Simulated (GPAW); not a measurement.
Entries from a set of simulations; values are calculated unless marked as measured.

```xyz
16
Lattice="0.000 4.375 4.375 4.375 0.000 4.375 4.375 4.375 0.000" Properties=species:S:1:pos:R:3 pbc="T T T" subject="rock-salt (TiC)₁₋ₓ(ZrC)ₓ at x = 0.125: the C K absorption edge" method="X-ray absorption from dipole matrix elements to empty bands, plane-wave PAW LDA (and 2 further levels or steps)" program="GPAW 26.7.0" settings_of_one_run="absorber element C, edge K, core hole XCH, cutoff 500 eV, 4×4×4 k-mesh, smearing width 0.1 eV, charge keyword -1 e, hole distance 6.186 Å, k mesh spectrum 6×6×6, empty bands 128, core width tabulated 0.0868 eV" cost="6 runs, 17 min in all on 4 MPI ranks of Intel Xeon 6975P-C (Granite Rapids), shared host (the runs of this entry)" notes="The holes are only 6.2 Å apart, so the shape is probably not converged with cell size; no larger cell was run here." absorber_and_edge="C K, atom 4 of the ground-state input (counted from 1)" surroundings="1 Ti at 2.14 Å, 4 Ti at 2.19 Å and 1 Zr at 2.24 Å (distorted octahedral)" highest_intensity_below_16_ev="3.0 eV above the zero, height 2.07" photon_energy_of_the_zero_with_the_added_terms="278.2 eV (raw 284.9 eV; LDA puts this hole about 3 eV below PBE, itself good to a few eV)"
Ti    8.747    8.748    8.748
C     2.185    4.372    4.374
Ti    6.561    6.561    8.749
C     4.372    6.559    4.424
Ti    6.560    8.746    6.561
C     4.372    4.422    6.562
Ti    4.372    6.559    6.561
C     6.511    6.559    6.560
Zr    8.748    6.560    6.561
C     2.235    2.187    2.187
Ti    2.186    4.373    2.187
C     4.373    4.324    2.186
Ti    6.560    6.559    4.374
C     4.374    2.185    4.325
Ti    4.372    4.371    4.373
C     6.560    4.373    4.373
```

[Logs are printed without paths, hosts, clocks, repeated set-up lines and the standing remarks that a program may print on its own settings, such as how far it seeks lower states.]

[Hosts, paths, dates, database ids (printed as entryN), source tags and the programs' standing remarks are cut or masked in the printed files.]

[Lists of maxima count a maximum above −3 eV only where it reaches 4 % of the highest in the window and stands out from its surroundings by 2 % of it (1.5 % where it reaches 55 %); shoulders and weaker maxima are passed over, and of the rest the first, up to two pre-edge ones and the few strongest are named.]
